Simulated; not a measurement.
Rows from a G0W0 calculation on CF/CF (chair bilayer) (G0W0 on PBEsol, plane waves, PAW; PAW set soft_1; 6×6×1 mesh, 88 empty bands, screening to 30 eV, PAW set soft_1 files), in eV. Spin-orbit coupling is left out.

```csv
row,k,band,start,Σx,Σc at the solution,Vxc
A,Γ,c2,-4.330,-11.554,-3.375,-17.377
B,Γ,v1,-7.569,-25.611,3.226,-21.044
C,Γ,c1,-4.616,-11.078,-3.332,-16.752
```

**Question.** Give the quasiparticle energies and the shift of each level.

The quasiparticle equation reads E = start + Σx + Σc(E) − Vxc.

```csv
row,E (eV),shift (eV)
A,-1.882,+2.448
B,-8.911,−1.342
C,-2.273,+2.343
```

Limits: not at the basis limit; coarse mesh for a sheet.

Cost of the run (G0W0, PBEsol, CF, 8 atoms, k-mesh 6×6×1, cutoff 420 eV, 88 empty bands, screening cutoff 30 eV, contour deformation): 10 s of wall time on 4 threads of Arm Neoverse V2, shared host.

[Paths, hosts, dates, memory and timing lines, banners, echoed tables and standing remarks are left out of the program output.]

[Logs are printed without paths, hosts, clocks, repeated set-up lines and the standing remarks that a program may print on its own settings, such as how far it seeks lower states.]

[Runs of the session that timed out or met a known fault of the program may be left out.]

[Cells called generated may have been cut or substituted from an entry of the Crystallography Open Database or the Materials Project.]

[Hosts, paths, dates, database ids (printed as entryN), source tags and the programs' standing remarks are cut or masked in the printed files.]
